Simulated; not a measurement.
# armchair GaN nanoribbon (N = 3, H/H2 edges): bands by functional and under strain, part 2 of 4

Wanted: the relaxed geometry and the bands of the armchair GaN nanoribbon (N = 3, H/H2 edges).

DFT PBE, plane waves, PAW; relaxation of a wire's period (the session's first sound run).

So far. Step 2 (Relaxing the period): The cell's length comes to 5.634 Å with no moment.

## (3) The perfect wire

This step: DFT PBE, plane waves, PAW; channels and complex bands of a perfect wire.

At the relaxed period the Bloch states of the perfect wire are found at each energy: those that move forward count the open channels, and those that decay describe how a disturbance dies away inside the wire itself. An energy step of 0.035 eV is under the 0.039 eV that the program asks for its thermal average at 300 K.

The input, input.yaml:

```yaml
crystal:
  lattice:
    - [12.34, 0.0, 0.0]
    - [0.0, 9.496, 0.0]
    - [0.0, 0.0, 5.6342887416]
  atoms:
    - { symbol: Ga, position: [0.388680409, 0.5, 0.993496206] }
    - { symbol: Ga, position: [0.664138472, 0.5, 0.972508743] }
    - { symbol: "N", position: [0.39277867, 0.5, 0.320686295] }
    - { symbol: "N", position: [0.64775265, 0.5, 0.341129309] }
    - { symbol: H, position: [0.691495049, 0.584985547, 0.400003275] }
    - { symbol: H, position: [0.691495049, 0.415014453, 0.400003275] }
    - { symbol: H, position: [0.319864418, 0.5, 0.405615939] }
    - { symbol: Ga, position: [0.510082986, 0.5, 0.516476449] }
    - { symbol: "N", position: [0.519323898, 0.5, 0.838238153] }
    - { symbol: H, position: [0.277132001, 0.5, 0.864264202] }
    - { symbol: H, position: [0.723924437, 0.644255063, 0.923248536] }
    - { symbol: H, position: [0.723924437, 0.355744937, 0.923248536] }
kpoints:
  mp_grid: { grid: [1, 1, 15] }
  band_path: { path: ["Γ", Z], npoints: 50 }
scf:
  occupations: { method: fermi_dirac, width: 0.05 }
hamiltonian:
  xc: pbe
output:
  transmission:
    e_range: [-2, 2]
    de: 0.035
    kmesh: [1, 1]
    reduced_basis: true
    leads: [[0, 0]]
  dos: { e_range: [-5, 4] }
  write_potential: true
  write_density: true
  volumetric_format: npy
  elf: true
```

On the command line:

```
$ dft run input.yaml --threads 8 --pin off --max-ram 16384MiB --backend cpu --events-out ev --progress --plain --runs-dir out
```

Numbers of over 12 decimals in the logs are rounded to 6 here.

Log:

```text
[...]
Crystal: 12 atoms, lattice volume = 660.230 Å³
Basis set: ecut = 420 eV, 12925 PW (Γ)
Bands: 42, of which v1, the nominal top of the filled ones, is band 30 counted from 1 (29 counted from 0)
Symmetry: 2 space group operations
[...]
k-points: 8 of 15 (time reversal used)
[...]
SCF iter   1: F=—  HF=-12597.131080 eV  |F-HF|=—  |Δ(HF+E_count)|=         —  Δρ=1.70e-3  dr2=3.25e-2  ethr=1.77e-3  ⟨swp⟩=7.9  Hψ=1753  notcnv=0  defer=2
[...]
SCF iter   8: F=-12597.132907 eV  HF=-12597.132906 eV  |F-HF|=1.12e-7  |Δ(HF+E_count)|=   3.44e-7  Δρ=1.87e-6  dr2=1.59e-8  ethr=1.67e-10  ⟨swp⟩=15.2  Hψ=1673  notcnv=0
SCF 1 converged in 8 iterations: F = -12597.132907 eV  dr2 = 1.59e-8
[...]
NSCF: frozen V_eff on 51 k-points
transmission: 7 of 42 steps passed
transmission: 14 of 42 steps passed
[...]
transmission: 42 of 42 steps passed
WARN: The output density's exchange-correlation potential varies sharply where the density is thin. Do not read a vacuum level from v_tot or v_xc, or from such a field of the output density. On a cell that repeats whose density bears no net charge and no dipole along the vacuum's axis use v_es (v_loc + v_h of the components); under efield.dipole_correction with no amplitude use v_es + v_field, which holds any externa [...]
Second SCF, for the conductance: iteration 1, dr2 2.142e-8 eV
Second SCF, for the conductance: iteration 2, dr2 5.726e-9 eV
Second SCF, for the conductance: iteration 3, dr2 2.003e-9 eV
transmission: 7 of 42 steps passed
transmission: 14 of 42 steps passed
[...]
transmission: 42 of 42 steps passed
SCF converged after 8 iterations
Free energy (F): -12597.132907 eV
[...]
Internal energy: -12597.132907 eV  (E = F + TS)
E sigma→0 (E₀):  -12597.132907 eV
Fermi energy:    -1.844962 eV
[...]
--- Band table (eV; the first three rows and the last of 8) ---
  k-point 0: bands = [... 26 lower, -5.1705, -4.8087, -4.7854, -3.6023, -0.0325, 0.4776, 0.7980, 1.1773, ... 8 higher]
  k-point 1: bands = [... 26 lower, -5.1793, -4.8095, -4.7945, -3.6171, -0.0358, 0.4808, 0.8148, 1.1746, ... 8 higher]
  k-point 2: bands = [... 26 lower, -5.2111, -4.8209, -4.8111, -3.6600, -0.0414, 0.4913, 0.8617, 1.1656, ... 8 higher]
  k-point 7: bands = [... 26 lower, -5.4100, -5.1168, -4.7633, -3.9997, 0.1106, 0.6498, 0.7220, 1.0211, ... 8 higher]
--- Transmission ---
  basis      : 1019 plane waves across, 7 finite elements along
  points     : 1, standing for a mesh of 1 x 1
  filling    : by a second SCF (3 iterations) under fermi_dirac of width 0.025852 eV on a mesh of 1 x 1 x 15, whose Fermi level is -1.835765 eV
  energies   : 115 from -2.000000 to 1.990000 eV about the Fermi level, 0.035000 eV apart; the leads are filled to 0.000000 eV, and channels, transmission and decay are at -0.005000 eV
  crystal 0  : N3H6Ga3, at the sites [0, 0], period 5.6343 Å: whole cells are its period
    offset         : up to 0.0000 Å between an atom of the period and one for which it stands
    filled         : 0.6 meV over the level at which it is neutral
    channels       : 0.000000e0 a spin
    conductance    : 1.9867e-16 S/m² at 300 K; may be off by some 0.5 % by where its bands' edges are placed, 0.8 % from the distance to neutral
    slowest decay  : 0.3828 /Å at (0.0000, 0.0000)
```

The job ended after 44 s (8 threads of AMD EPYC 9R45, shared host; peak memory 2.1 GiB).

The column dr2 measures how far the density is from self-consistency, as an energy; F and HF (Harris–Foulkes) agree once it is small.

This step gave:

```yaml
channels_at_the_energy_nearest_the_fermi_level_one_spin: 0
conductance_of_the_lead_as_this_run_defines_it: 3.00e-30 G₀
slowest_decay_in_the_lead_at_the_energy_nearest_the_fermi_level: 0.3828 Å⁻¹
band_gap: 3.560 eV
```

Open channels of the lead, one spin against energy, zero at the Fermi level:

```tsv
energy (eV)	open channels of the lead, one spin
-2.000	1
-1.790	1
-1.615	0
-1.405	0
-1.195	0
-0.985	0
-0.810	0
-0.600	0
-0.390	0
-0.215	0
-0.005	0
0.205	0
0.415	0
0.590	0
0.800	0
1.010	0
1.185	0
1.395	0
1.605	0
1.815	1
```

The slowest values at each energy, most degenerate partners merged, listed up to 1.5 1/Å. Table of Im kz of the slowest decaying states by energy, zero at the Fermi level:

```tsv
energy (eV)	decay 1 (Å⁻¹)	decay 2 (Å⁻¹)	decay 3 (Å⁻¹)	decay 4 (Å⁻¹)
-2.000	0.397	0.401	0.510	0.672
-1.790	0.404	0.409	0.541	0.701
-1.615	0.227	0.405	0.416	0.563
-1.405	0.333	0.406	0.422	0.586
-1.195	0.401	0.406	0.426	0.605
-0.985	0.405	0.429	0.453	0.622
-0.810	0.403	0.430	0.489	0.634
-0.600	0.400	0.429	0.527	0.647
-0.390	0.395	0.426	0.561	0.659
-0.215	0.390	0.422	0.589	0.668
-0.005	0.383	0.416	0.627	0.680
0.205	0.374	0.408	0.685	0.693
0.415	0.364	0.398	0.701	0.717
0.590	0.354	0.387	0.675	0.706
0.800	0.34	0.372	0.649	0.694
1.010	0.324	0.352	0.622	0.654
1.185	0.308	0.331	0.598	0.613
1.395	0.285	0.296	0.566	0.566
1.605	0.241	0.256	0.517	0.528
1.815	0.120	0.215	0.464	0.481
```

The electronic bands at the labelled points (eV, zero at the Fermi level):

```tsv
point	band 27	band 28	band 29	band 30	band 31	band 32	band 33	band 34
Γ	-3.33	-2.96	-2.94	-1.76	1.81	2.32	2.64	3.02
halfway	-3.51	-3.06	-2.96	-1.94	1.82	2.38	2.80	2.97
Z	-3.56	-3.28	-2.92	-2.16	1.96	2.50	2.56	2.86
```

ELF in the ca plane at fractional y = 0.500, with atoms of Ga and N and H within 0.2 Å of it. It is the smooth field of the valence electrons, not physical close to the nuclei.

Ten even steps from '0' (0.00 × 1e-1) to '9' (9.99 × 1e-1), each cell a mean:
```
0000000000000000
0000000000000000
0000000000000000
0000000000000000
1000000000000111
2100111100001222
2213455420002222
0127745641001210
0138724751001210
1126888632135543
4101343111267677
5100011010266247
3112454111256776
1136667532123331
1037515641001210
1235679851026531
5312489971079997
8400158730189999
9500012100299999
8400000000189999
6200000000069999
2000000000024664
0000000000000000
0000000000000000
```
Columns run along c (5.6 Å), rows up along a (12.3 Å). Atoms in or near the plane, at fractional coordinates: Ga at (0.99, 0.39), Ga at (0.97, 0.66), N at (0.32, 0.39), N at (0.34, 0.65), H at (0.41, 0.32), Ga at (0.52, 0.51), N at (0.84, 0.52), H at (0.86, 0.28).

Valence density in the ca plane at fractional y = 0.500, with atoms of Ga and N and H within 0.2 Å of it. It is the smooth field of the valence electrons, not physical close to the nuclei.

Values in e/Å³, 24 rows by 16 columns, each cell a mean:
```
 0  0  0  0  0  0  0  0  0  0  0  0  0  0  0  0
 0  0  0  0  0  0  0  0  0  0  0  0  0  0  0  0
 0  0  0  0  0  0  0  0  0  0  0  0  0  0  0  0
 0  0  0  0  0  0  0  0  0  0  0  0  0  0  0  0
 0  0  0  0  0  0  0  0  0  0  0  0  0  0  0  0
 0  0  0  0  0  0  0  0  0  0  0  0  0  0  0  0
 1  0  0  0  0  1  0  0  0  0  0  0  0  0  1  2
18  2  1  1  2  3  2  1  0  0  0  0  0  1  5 26
12  2  1  1  3  4  3  1  0  0  0  0  0  1  4 16
 1  0  0  0  1  2  1  1  0  0  0  0  0  1  1  1
 0  0  0  0  0  0  1  2  5  3  1  1  2  2  2  1
 0  0  0  0  0  0  1 13 35 15  1  1  3  3  3  1
 0  0  0  0  0  1  1  3  7  3  1  1  1  2  2  1
 6  2  1  1  2  2  2  1  1  0  0  0  0  1  1  5
32  6  1  1  3  4  3  1  0  0  0  0  0  0  3 22
 6  2  1  1  1  2  2  1  0  0  0  0  0  0  1  4
 0  0  0  0  0  1  1  1  0  0  0  0  0  1  1  1
 0  0  0  0  0  0  0  0  0  0  0  0  0  1  1  0
 0  0  0  0  0  0  0  0  0  0  0  0  0  0  0  0
 0  0  0  0  0  0  0  0  0  0  0  0  0  0  0  0
 0  0  0  0  0  0  0  0  0  0  0  0  0  0  0  0
 0  0  0  0  0  0  0  0  0  0  0  0  0  0  0  0
 0  0  0  0  0  0  0  0  0  0  0  0  0  0  0  0
 0  0  0  0  0  0  0  0  0  0  0  0  0  0  0  0
```
Columns run along c (5.6 Å), rows up along a (12.3 Å). Atoms in or near the plane, at fractional coordinates: Ga at (0.99, 0.39), Ga at (0.97, 0.66), N at (0.32, 0.39), N at (0.34, 0.65), H at (0.41, 0.32), Ga at (0.52, 0.51), N at (0.84, 0.52), H at (0.86, 0.28).

Electrostatic potential energy in the ca plane at fractional y = 0.500, with atoms of Ga and N and H within 0.2 Å of it. With pseudopotentials it is smooth inside the atoms' cores, unlike the true potential.

Ten even steps from '0' (-47 eV) to '9' (2 eV), each cell a mean:
```
9999999999999999
9999999999999999
9999999999999999
9999999999999999
9999999999999999
8999999999999998
5689988999999865
4478411699998644
4577200589998644
6789745778899866
9999986444674137
9999975444461005
7889886444686446
4577323677899754
4455001699999744
4578521589999854
7899972489999647
9999998999998438
9999999999999999
9999999999999999
9999999999999999
9999999999999999
9999999999999999
9999999999999999
```
Columns run along c (5.6 Å; values clipped at the 3rd and 97th percentile), rows up along a (12.3 Å). Atoms in or near the plane, at fractional coordinates: Ga at (0.99, 0.39), Ga at (0.97, 0.66), N at (0.32, 0.39), N at (0.34, 0.65), H at (0.41, 0.32), Ga at (0.52, 0.51), N at (0.84, 0.52), H at (0.86, 0.28).

By hand: a barrier of this wire, of length L, would pass T ∝ exp(−2κL) at this energy; with κ = 0.383 Å⁻¹ one decade takes ln 10 / (2κ) = 3.01 Å.

At the computed energy nearest the Fermi level there are 0 channels a spin, and the thermal average gives 3.0e-30 G₀; the gap is 3.56 eV.

## (4) Another level of theory, level LDA, cutoff 420 eV

This step: DFT LDA, plane waves, PAW; bands of a perfect wire at the PBE geometry.

The atoms stay at the PBE geometry and the functional changes. At fixed atoms LDA and the gradient-corrected functionals usually give like bands; this run checks that. Against the first PBE run of this kind, the mesh along the wire has 11 points against 15.

Edit input.yaml of step 3 so:

```diff
@@ -19,3 +19,3 @@
 kpoints:
-  mp_grid: { grid: [1, 1, 15] }
+  mp_grid: { grid: [1, 1, 11] }
   band_path: { path: ["Γ", Z], npoints: 50 }
@@ -24,14 +24,2 @@
 hamiltonian:
-  xc: pbe
-output:
-  transmission:
-    e_range: [-2, 2]
-    de: 0.035
-    kmesh: [1, 1]
-    reduced_basis: true
-    leads: [[0, 0]]
-  dos: { e_range: [-5, 4] }
-  write_potential: true
-  write_density: true
-  volumetric_format: npy
-  elf: true
+  xc: lda
```

Log:

```text
[...]
Crystal: 12 atoms, lattice volume = 660.230 Å³
Basis set: ecut = 420 eV, 12925 PW (Γ)
Bands: 42, of which v1, the nominal top of the filled ones, is band 30 counted from 1 (29 counted from 0)
Symmetry: 2 space group operations
[...]
k-points: 6 of 11 (time reversal used)
[...]
SCF iter   1: F=—  HF=-12336.678120 eV  |F-HF|=—  |Δ(HF+E_count)|=         —  Δρ=5.12e-3  dr2=1.77e-1  ethr=1.77e-3  ⟨swp⟩=7.8  Hψ=1308  notcnv=0  defer=4
[...]
SCF iter   8: F=-12336.636538 eV  HF=-12336.636538 eV  |F-HF|=4.92e-8  |Δ(HF+E_count)|=   5.94e-7  Δρ=3.04e-6  dr2=4.13e-8  ethr=1.67e-10  ⟨swp⟩=16.7  Hψ=1297  notcnv=0
SCF 1 converged in 8 iterations: F = -12336.636538 eV  dr2 = 4.13e-8
[...]
SCF converged after 8 iterations
Free energy (F): -12336.636538 eV
[...]
Internal energy: -12336.636538 eV  (E = F + TS)
E sigma→0 (E₀):  -12336.636538 eV
Fermi energy:    -2.051198 eV
[...]
--- Band table (eV; the first three rows and the last of 6) ---
  k-point 0: bands = [... 26 lower, -5.4186, -4.9730, -4.9723, -3.7899, -0.2306, 0.1494, 0.6772, 0.9396, ... 8 higher]
  k-point 1: bands = [... 26 lower, -5.4297, -4.9907, -4.9784, -3.8168, -0.2438, 0.1567, 0.7030, 0.9297, ... 8 higher]
  k-point 2: bands = [... 26 lower, -5.4829, -5.0414, -4.9914, -3.8913, -0.2649, 0.1815, 0.7587, 0.8986, ... 8 higher]
  k-point 5: bands = [... 26 lower, -5.5945, -5.2923, -5.0045, -4.1647, -0.1677, 0.3483, 0.4238, 0.7122, ... 8 higher]
```

It took 3.5 s on 8 threads; peak memory 2 GiB.

Numbers from this step:

| Property | Result |
| --- | --- |
| band gap | 3.523 eV |

The electronic bands at the labelled points (eV, zero at the Fermi level):

```tsv
point	band 27	band 28	band 29	band 30	band 31	band 32	band 33	band 34
Γ	-3.37	-2.92	-2.92	-1.74	1.82	2.20	2.73	2.99
halfway	-3.52	-3.05	-2.95	-1.92	1.79	2.27	2.80	2.91
Z	-3.54	-3.25	-2.95	-2.12	1.89	2.41	2.47	2.75
```

The gap is 3.52 eV, against 3.56 eV under PBE at the relaxed period.

## (5) Levels at the same atoms, level PBEsol, cutoff 420 eV

This step: DFT PBEsol, plane waves, PAW; bands of a perfect wire at the PBE geometry.

The atoms stay at the PBE geometry and the functional changes. At fixed atoms LDA and the gradient-corrected functionals usually give like bands; this run checks that. Against the first PBE run of this kind, the mesh along the wire has 11 points against 15.

Edit input.yaml of step 4 so:

```diff
@@ -24,2 +24,2 @@
 hamiltonian:
-  xc: lda
+  xc: pbesol
```

Log:

```text
[...]
Crystal: 12 atoms, lattice volume = 660.230 Å³
Basis set: ecut = 420 eV, 12925 PW (Γ)
Bands: 42, of which v1, the nominal top of the filled ones, is band 30 counted from 1 (29 counted from 0)
Symmetry: 2 space group operations
[...]
k-points: 6 of 11 (time reversal used)
[...]
--- Band table (eV; the first three rows and the last of 6) ---
  k-point 0: bands = [... 26 lower, -5.2116, -4.8089, -4.7954, -3.6160, -0.0081, 0.4280, 0.8241, 1.1959, ... 8 higher]
  k-point 1: bands = [... 26 lower, -5.2260, -4.8132, -4.8123, -3.6431, -0.0175, 0.4352, 0.8542, 1.1883, ... 8 higher]
  k-point 2: bands = [... 26 lower, -5.2867, -4.8629, -4.8193, -3.7184, -0.0293, 0.4593, 0.9296, 1.1631, ... 8 higher]
  k-point 5: bands = [... 26 lower, -5.4249, -5.1213, -4.8018, -3.9995, 0.1003, 0.6169, 0.6934, 1.0012, ... 8 higher]
[key lines of the parts left out:]
SCF converged after 8 iterations
Free energy (F): -12459.869518 eV
Fermi energy:    -1.845416 eV
```

Elapsed: 3.8 s, on 8 threads; peak memory 2 GiB.

The gap is 3.59 eV, against 3.56 eV under PBE at the relaxed period.

## (6) Another level of theory, level r2SCAN, cutoff 500 eV

This step: DFT r2SCAN, plane waves, PAW; bands of a perfect wire at the PBE geometry.

The atoms stay at the PBE geometry and the functional changes. r2SCAN also reads the kinetic-energy density; it often gives larger moments and wider gaps than PBE, at a higher cost. Against the first PBE run of this kind, the cutoff is 500 eV against 420 and the mesh along the wire has 11 points against 15.

Edit input.yaml of step 5 so:

```diff
@@ -24,2 +24,2 @@
 hamiltonian:
-  xc: pbesol
+  xc: r2scan
```

Log:

```text
[...]
Crystal: 12 atoms, lattice volume = 660.230 Å³
Basis set: ecut = 500 eV, 16799 PW (Γ), exchange–correlation on 360×288×180 points (64 copies of the dense FFT grid, shifted against one another)
Bands: 42, of which v1, the nominal top of the filled ones, is band 30 counted from 1 (29 counted from 0)
Symmetry: 2 space group operations
[...]
k-points: 6 of 11 (time reversal used)
[...]
--- Band table (eV; the first three rows and the last of 6) ---
  k-point 0: bands = [... 26 lower, -5.4270, -5.1083, -5.0526, -3.8537, 0.2272, 0.7309, 1.3945, 1.5072, ... 8 higher]
  k-point 1: bands = [... 26 lower, -5.4479, -5.1090, -5.0701, -3.8814, 0.2244, 0.7366, 1.4208, 1.4977, ... 8 higher]
  k-point 2: bands = [... 26 lower, -5.5244, -5.1207, -5.1078, -3.9586, 0.2311, 0.7569, 1.4678, 1.4717, ... 8 higher]
  k-point 5: bands = [... 26 lower, -5.7293, -5.4045, -5.0499, -4.2524, 0.4506, 0.9026, 1.0972, 1.2928, ... 8 higher]
[key lines of the parts left out:]
SCF converged after 8 iterations
Free energy (F): -12622.194285 eV
Fermi energy:    -1.835124 eV
```

Run time: 7.5 s. Hardware: 8 threads; peak memory 3.3 GiB; 58 s of CPU time.

The gap is 4.08 eV, against 3.56 eV under PBE at the relaxed period.

## (7) Levels at the same atoms, level HSE06, cutoff 420 eV

This step: DFT HSE06, plane waves, PAW; levels of a perfect wire at the PBE geometry.

The atoms stay at the PBE geometry and the functional changes. HSE06 mixes in a quarter of short-range exact exchange, which removes part of the self-interaction that closes gaps; it is dear, so the mesh is thinner and no path is run. Against the first PBE run of this kind, the mesh along the wire has 6 points against 15.

Edit input.yaml of step 6 so:

```diff
@@ -19,4 +19,3 @@
 kpoints:
-  mp_grid: { grid: [1, 1, 11] }
-  band_path: { path: ["Γ", Z], npoints: 50 }
+  mp_grid: { grid: [1, 1, 6] }
 scf:
@@ -24,2 +23,2 @@
 hamiltonian:
-  xc: r2scan
+  xc: hse06
```

Log:

```text
exact exchange: scf.exx.singularity resolves to wigner_seitz, which cuts the screened interaction at the faces of the exchange supercell's Wigner-Seitz cell, so that each pair interacts once, at the shortest of its separations (the periodic images that this leaves out come, for a point-like exchange hole, to about 0.004 eV on a filled level). The cut falls within the interaction's reach, and what an exchange supercel [...]
[...]
Crystal: 12 atoms, lattice volume = 660.230 Å³
[...]
E sigma→0 (E₀):  -12598.522157 eV
Fermi energy:    -2.034336 eV
[...]
--- Band table (eV) ---
  k-point 0: bands = [... 26 lower, -6.0166, -5.6542, -5.5894, -4.3793, 0.3502]
  k-point 1: bands = [... 26 lower, -6.0902, -5.6638, -5.6486, -4.4657, 0.3582]
  k-point 2: bands = [... 26 lower, -6.3228, -5.8128, -5.6649, -4.6571, 0.4490]
  k-point 3: bands = [... 26 lower, -6.2827, -5.9559, -5.6495, -4.7674, 0.5350]
  guard bands above this table: 11 of the run's 42 bands. The solve was not asked for them (output.publish_guard_bands: true or output.eigenvalues: true publishes all)
[key lines of the parts left out:]
Free energy (F): -12598.522157 eV
```

Wall time 10 s (8 threads); peak memory 1.6 GiB.

The gap is 4.73 eV, against 3.56 eV under PBE at the relaxed period.

## (8) The series together

Times are for 8 threads of AMD EPYC 9R45, shared host. Results by setting:

```tsv
no.	level	band gap (eV)	time	memory (GiB)
1	LDA	3.523	3.5 s	2.0
2	PBEsol	3.587	3.8 s	2.0
3	r2SCAN	4.078	7.5 s	3.3
4	HSE06	4.729	10 s	1.6
```

(Part 2 of 4 ends here.)

[Logs are printed without paths, hosts, clocks, repeated set-up lines and the standing remarks that a program may print on its own settings, such as how far it seeks lower states.]

[Hosts, paths, dates, database ids (printed as entryN), source tags and the programs' standing remarks are cut or masked in the printed files.]
